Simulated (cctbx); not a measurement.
**Al2RhW2 with cctbx, script by script**

Library: cctbx 2025.11. The data are simulated by the first script.

## 1. Simulate the data

run.py:

```python
from cctbx import adptbx, crystal, miller, sgtbx, xray
from cctbx.array_family import flex
from iotbx.shelx import hklf
from scitbx import matrix
import scitbx.random

cs = crystal.symmetry(unit_cell=(3.543, 5.018, 7.839, 90, 90, 90), space_group_symbol='Hall: -I 2 2')  # Immm
atoms = [  # label, site, U (iso, or U11 U22 U33 U12 U13 U23 in A^2), occupancy
    ("W1", (0, 0.5, 0.2044), (0.0033, 0.0035, 0.0055, 0.0000, 0.0000, 0.0000), 1),
    ("Rh1", (0, 0, 0), (0.0097, 0.0156, 0.0106, 0.0000, 0.0000, 0.0000), 1),
    ("Al1", (0.5, 0.7012, 0), (0.0150, 0.0096, 0.0170, 0.0000, 0.0000, 0.0000), 1),
]
xs = xray.structure(crystal_symmetry=cs)
for label, site, u, occ in atoms:
    u = adptbx.u_cif_as_u_star(cs.unit_cell(), u) if isinstance(u, tuple) else u
    xs.add_scatterer(xray.scatterer(label, site=site, u=u, occupancy=occ))
xs.set_inelastic_form_factors(0.71073, "sasaki")
xs.show_summary()
p1 = xs.expand_to_p1()
ms = miller.build_set(p1, anomalous_flag=True, d_min=0.84)
flex.set_random_seed(534518)
scitbx.random.set_random_seed(534518)
ms = ms.select(flex.random_double(ms.size()) < 0.7)
i = ms.structure_factors_from_scatterers(p1, algorithm="direct").f_calc().as_intensity_array().data()
i = i / flex.sqrt(1 + 0.3 * i / flex.max(i))  # extinction
i = i * 70000 / flex.max(i)
sig = flex.sqrt(i + flex.pow2(0.02 * i) + 4 ** 2)
noise = scitbx.random.variate(scitbx.random.normal_distribution())(i.size())
data = ms.array(data=i + sig * noise, sigmas=sig).set_observation_type_xray_intensity()
with open("data.hkl", "w") as f:
    data.export_as_shelx_hklf(f)
print("reflections written:", data.size(), " <I/sigma> = %.1f" % flex.mean(data.data() / data.sigmas()))
for h, a, b in list(data.sort("data"))[:12]:
    print("%4d%4d%4d %9.1f %7.1f" % (h + (a, b)))
```

```console
$ python run.py
```

```text
Number of scatterers: 3
At special positions: 3
Unit cell: (3.543, 5.018, 7.839, 90, 90, 90)
Space group: I m m m (No. 71)
reflections written: 693  <I/sigma> = 18.6
   2   0   0   70820.5  1424.8
  -2   0   0   69642.1  1424.8
   0   2   0   61078.9  1229.4
   0  -2   0   60634.6  1229.4
  -1  -1  -2   60564.3  1190.6
   1  -1   2   57532.6  1190.6
  -1  -2  -5   46998.9   939.5
   1  -2   5   45838.4   939.5
   1   2  -5   45816.8   939.5
  -1   2   5   45802.4   939.5
   0   4   0   45385.5   894.6
   0   1  -3   44176.7   891.2
```

It took 0.33 s on 1 thread of Arm Neoverse N1 (shared host), peak memory 0.07 GiB.

## 2. Refinement (right model, isotropic)

run.py:

```python
import math
from cctbx import adptbx, crystal, maptbx, sgtbx, xray
from cctbx.array_family import flex
from cctbx.xray import observations
from iotbx.shelx import hklf
from scitbx.lstbx import normal_eqns_solving
from smtbx import absolute_structure, utils
from smtbx.refinement import constraints, least_squares

cs = crystal.symmetry(unit_cell=(3.543, 5.018, 7.839, 90, 90, 90), space_group_symbol='Hall: -I 2 2')  # Immm
atoms = [  # label, site, U (iso, or U11 U22 U33 U12 U13 U23 in A^2), occupancy
    ("W1", (0, 0.5, 0.2113), 0.0200, 1),
    ("Rh1", (0, 0, 0), 0.0200, 1),
    ("Al1", (0.5, 0.6875, 0), 0.0200, 1),
]
xs = xray.structure(crystal_symmetry=cs)
for label, site, u, occ in atoms:
    u = adptbx.u_cif_as_u_star(cs.unit_cell(), u) if isinstance(u, tuple) else u
    xs.add_scatterer(xray.scatterer(label, site=site, u=u, occupancy=occ))
xs.set_inelastic_form_factors(0.71073, "sasaki")
raw = hklf.reader(file_name="data.hkl").as_miller_arrays(crystal_symmetry=cs, anomalous=True)[0]
merged = raw.eliminate_sys_absent().merge_equivalents()
fo2 = merged.array().set_observation_type_xray_intensity()
print("Rint %.3f, %d unique reflections to %.2f A" % (merged.r_int(), fo2.size(), fo2.d_min()))
for sc in xs.scatterers():
    sc.flags.set_grad_site(True)
    sc.flags.set_grad_u_aniso(sc.flags.use_u_aniso())
    sc.flags.set_grad_u_iso(sc.flags.use_u_iso())
obs = fo2.as_xray_observations()
extra = {}
rep = constraints.reparametrisation(xs, [], utils.connectivity_table(xs), **extra)
ls = least_squares.crystallographic_ls(obs, rep, weighting_scheme=least_squares.mainstream_shelx_weighting(a=0, b=0))
print("cycle     R1     wR2    GooF  max shift (A)")
for cycle in range(8):
    ls.build_up()
    r1, wr2, goof = ls.r1_factor(cutoff_factor=2)[0], ls.wR2(), ls.goof()
    old = xs.sites_cart()
    normal_eqns_solving.levenberg_marquardt_iterations(ls, n_max_iterations=3, tau=1e-06, step_threshold=1e-7)
    big = flex.max((xs.sites_cart() - old).norms())
    print("%4d %7.4f %7.4f %7.3f %9.5f" % (cycle + 1, r1, wr2, goof, big))
    ls.build_up(objective_only=True)
    if abs(ls.wR2() - wr2) < 5e-5 and big < 5e-4:
        break
ls.build_up()
print("final R1 %.4f wR2 %.4f GooF %.3f  parameters %d  data/parameter %.1f" % (ls.r1_factor(cutoff_factor=2)[0], ls.wR2(), ls.goof(), ls.n_parameters, fo2.size() / ls.n_parameters))
cov = ls.covariance_matrix_and_annotations()
su = dict(zip(cov.annotations, (math.sqrt(max(v, 0)) for v in cov.matrix.matrix_packed_u_diagonal())))
a2 = cs.unit_cell().reciprocal_parameters()[0] ** -2
print("atom        x        y        z      Ueq    occ   su(xyz)  su(Uiso or U11)")
for sc in xs.scatterers():
    s = max(su.get(sc.label + k, 0) for k in (".x", ".y", ".z"))
    npd = "" if sc.is_positive_definite_u(cs.unit_cell()) else "  NPD"
    print("%-5s %8.5f %8.5f %8.5f %8.4f %6.3f %8.5f %7.4f%s" % ((sc.label,) + sc.site + (sc.u_iso_or_equiv(cs.unit_cell()), sc.occupancy, s, su.get(sc.label + ".uiso", su.get(sc.label + ".u11", 0) * a2), npd)))
fo = fo2.f_sq_as_f()
fc = fo.structure_factors_from_scatterers(xs, algorithm="direct").f_calc()
diff = fo.f_obs_minus_f_calc(1 / math.sqrt(ls.scale_factor()), fc).average_bijvoet_mates()
m = diff.fft_map(symmetry_flags=maptbx.use_space_group_symmetry, resolution_factor=0.25).apply_volume_scaling()
print("difference map: max %.2f min %.2f rms %.2f" % (m.statistics().max(), m.statistics().min(), m.statistics().sigma()))
peaks = m.peak_search(parameters=maptbx.peak_search_parameters(min_distance_sym_equiv=0.6, max_clusters=6)).all()
near = xs.closest_distances(peaks.sites(), distance_cutoff=4)
sps = cs.special_position_settings(min_distance_sym_equiv=0.5)
for k, (x, h) in enumerate(zip(peaks.sites(), peaks.heights())):
    ss = sps.site_symmetry(x)
    print("Q%-3d %7.4f %7.4f %7.4f %4d %7.2f  %.2f A from %s" % ((k + 1,) + tuple(t % 1 for t in ss.exact_site()) + (ss.multiplicity(), h, near.smallest_distances[k], xs.scatterers()[near.i_seqs[k]].label)))
```

```console
$ python run.py
```

```text
Rint 0.014, 86 unique reflections to 0.85 A
cycle     R1     wR2    GooF  max shift (A)
   1  0.2923  0.6629  51.169   0.06407
   2  0.0165  0.0444   3.427   0.00084
   3  0.0164  0.0442   3.414   0.00000
final R1 0.0164 wR2 0.0442 GooF 3.414  parameters 5  data/parameter 17.2
atom        x        y        z      Ueq    occ   su(xyz)  su(Uiso or U11)
W1     0.00000  0.50000  0.20441   0.0035  1.000  0.00006  0.0003
Rh1    0.00000  0.00000  0.00000   0.0115  1.000  0.00000  0.0005
Al1    0.50000  0.70044  0.00000   0.0128  1.000  0.00101  0.0010
difference map: max 1.68 min -2.14 rms 0.38
Q1    0.0000  0.5000  0.2792    4    1.70  0.59 A from W1
Q2    0.0000  0.5000  0.1244    4    1.64  0.63 A from W1
Q3    0.0000  0.1284  0.0000    4    1.01  0.64 A from Rh1
Q4    0.0000  0.3073  0.0000    4    0.65  1.54 A from Rh1
Q5    0.0000  0.5000  0.0000    2    0.64  1.60 A from W1
Q6    0.0000  0.4101  0.5000    4    0.60  1.05 A from Al1
```

Time: 0.52 s.

Figures of merit this high mean that the model is still wrong or incomplete.

## 3. Refinement (right model, anisotropic)

run.py, as its changes from the last script of this kind:

```diff
@@ -12,3 +12,3 @@
-    ("W1", (0, 0.5, 0.2113), 0.0200, 1),
-    ("Rh1", (0, 0, 0), 0.0200, 1),
-    ("Al1", (0.5, 0.6875, 0), 0.0200, 1),
+    ("W1", (0, 0.5, 0.20441), 0.0035, 1),
+    ("Rh1", (0, 0, 0), 0.0115, 1),
+    ("Al1", (0.5, 0.70044, 0), 0.0128, 1),
@@ -20,0 +21 @@
+xs.convert_to_anisotropic()
```

```console
$ python run.py
```

```text
Rint 0.014, 86 unique reflections to 0.85 A
cycle     R1     wR2    GooF  max shift (A)
   1  0.0165  0.0443   3.550   0.00104
   2  0.0102  0.0210   1.684   0.00000
final R1 0.0102 wR2 0.0210 GooF 1.684  parameters 11  data/parameter 7.8
atom        x        y        z      Ueq    occ   su(xyz)  su(Uiso or U11)
W1     0.00000  0.50000  0.20442   0.0034  1.000  0.00003  0.0002
Rh1    0.00000  0.00000  0.00000   0.0116  1.000  0.00000  0.0004
Al1    0.50000  0.70065  0.00000   0.0135  1.000  0.00050  0.0012
difference map: max 0.57 min -1.94 rms 0.28
Q1    0.0000  0.3281  0.5000    4    0.58  0.64 A from Al1
Q2    0.0000  0.5000  0.5000    2    0.55  1.50 A from Al1
Q3    0.2156  0.0000  0.3562    8    0.44  1.11 A from W1
Q4    0.0000  0.5000  0.0908    4    0.43  0.89 A from W1
Q5    0.0000  0.2615  0.0000    4    0.42  1.31 A from Rh1
Q6    0.2090  0.0000  0.2148    8    0.37  1.21 A from W1
```

Time: 0.48 s.

## 4. Refinement

run.py, as its changes from the last script of this kind:

```diff
@@ -14 +13,0 @@
-    ("Al1", (0.5, 0.70044, 0), 0.0128, 1),
@@ -35 +34 @@
-for cycle in range(8):
+for cycle in range(12):
```

```console
$ python run.py
```

```text
Rint 0.014, 86 unique reflections to 0.85 A
cycle     R1     wR2    GooF  max shift (A)
   1  0.1233  0.2987  23.343   0.00275
   2  0.1237  0.2929  22.889   0.00000
final R1 0.1237 wR2 0.2929 GooF 22.889  parameters 7  data/parameter 12.3
atom        x        y        z      Ueq    occ   su(xyz)  su(Uiso or U11)
W1     0.00000  0.50000  0.20406   0.0012  1.000  0.00040  0.0033  NPD
Rh1    0.00000  0.00000  0.00000   0.0080  1.000  0.00000  0.0066
difference map: max 36.58 min -4.28 rms 2.81
Q1    0.0000  0.2053  0.5000    4   36.62  2.31 A from Rh1
Q2    0.0000  0.5000  0.2103    4   16.30  0.05 A from W1
Q3    0.0000  0.1057  0.0000    4    5.60  0.53 A from Rh1
Q4    0.0000  0.5000  0.0408    4    3.14  1.28 A from W1
Q5    0.0000  0.3413  0.3615    8    2.40  1.47 A from W1
Q6    0.0000  0.1224  0.1322    8    2.04  1.20 A from Rh1
```

Time: 0.5 s.

This run holds a fault made on purpose: atom left out: Al1.

## 5. Refinement

run.py, as its changes from the last script of this kind:

```diff
@@ -12 +12 @@
-    ("W1", (0, 0.5, 0.20441), 0.0035, 1),
+    ("Pb1", (0, 0.5, 0.20441), 0.0035, 1),
@@ -13,0 +14 @@
+    ("Al1", (0.5, 0.70044, 0), 0.0128, 1),
```

```console
$ python run.py
```

```text
Rint 0.014, 86 unique reflections to 0.85 A
cycle     R1     wR2    GooF  max shift (A)
   1  0.0273  0.0890   7.143   0.00914
   2  0.0125  0.0412   3.306   0.00000
final R1 0.0125 wR2 0.0412 GooF 3.306  parameters 11  data/parameter 7.8
atom        x        y        z      Ueq    occ   su(xyz)  su(Uiso or U11)
Pb1    0.00000  0.50000  0.20436   0.0030  1.000  0.00006  0.0005
Rh1    0.00000  0.00000  0.00000   0.0069  1.000  0.00000  0.0009
Al1    0.50000  0.70226  0.00000   0.0086  1.000  0.00099  0.0024
difference map: max 1.27 min -2.02 rms 0.31
Q1    0.1480  0.0000  0.0000    4    1.30  0.52 A from Rh1
Q2    0.0000  0.0000  0.0588    4    1.13  0.46 A from Rh1
Q3    0.0000  0.3519  0.5000    4    0.81  0.75 A from Al1
Q4    0.0000  0.0995  0.5000    4    0.66  0.52 A from Al1
Q5    0.0000  0.5000  0.1007    4    0.62  0.81 A from Pb1
Q6    0.0000  0.2573  0.4271    8    0.60  0.63 A from Al1
```

Time: 0.47 s.

This run holds a fault made on purpose: wrong element: Pb1 is W.

## 6. Refinement

run.py, as its changes from the last script of this kind:

```diff
@@ -12,2 +12,2 @@
-    ("Pb1", (0, 0.5, 0.20441), 0.0035, 1),
-    ("Rh1", (0, 0, 0), 0.0115, 1),
+    ("W1", (0, 0.5, 0.20441), 0.0035, 1),
+    ("Mo1", (0, 0, 0), 0.0115, 1),
```

```console
$ python run.py
```

```text
Rint 0.014, 86 unique reflections to 0.85 A
cycle     R1     wR2    GooF  max shift (A)
   1  0.0308  0.0998   8.006   0.00933
   2  0.0153  0.0497   3.984   0.00000
final R1 0.0153 wR2 0.0497 GooF 3.984  parameters 11  data/parameter 7.8
atom        x        y        z      Ueq    occ   su(xyz)  su(Uiso or U11)
W1     0.00000  0.50000  0.20443   0.0027  1.000  0.00007  0.0006
Mo1    0.00000  0.00000  0.00000   0.0059  1.000  0.00000  0.0010
Al1    0.50000  0.70230  0.00000   0.0125  1.000  0.00115  0.0029
difference map: max 1.95 min -1.99 rms 0.35
Q1    0.1241  0.0000  0.0000    4    1.97  0.44 A from Mo1
Q2    0.0000  0.0833  0.0000    4    1.66  0.42 A from Mo1
Q3    0.0000  0.5000  0.5000    2    0.56  1.49 A from Al1
Q4    0.0000  0.5000  0.1037    4    0.53  0.79 A from W1
Q5    0.0000  0.0000  0.3024    4    0.49  1.77 A from W1
Q6    0.1689  0.0000  0.2038    8    0.46  1.38 A from W1
```

Run time: 0.47 s on 1 thread of Arm Neoverse N1 (shared host), peak memory 0.09 GiB.

This run holds a fault made on purpose: wrong element: Mo1 is Rh.

[Logs are printed without paths, hosts, clocks, repeated set-up lines and the standing remarks that a program may print on its own settings, such as how far it seeks lower states.]
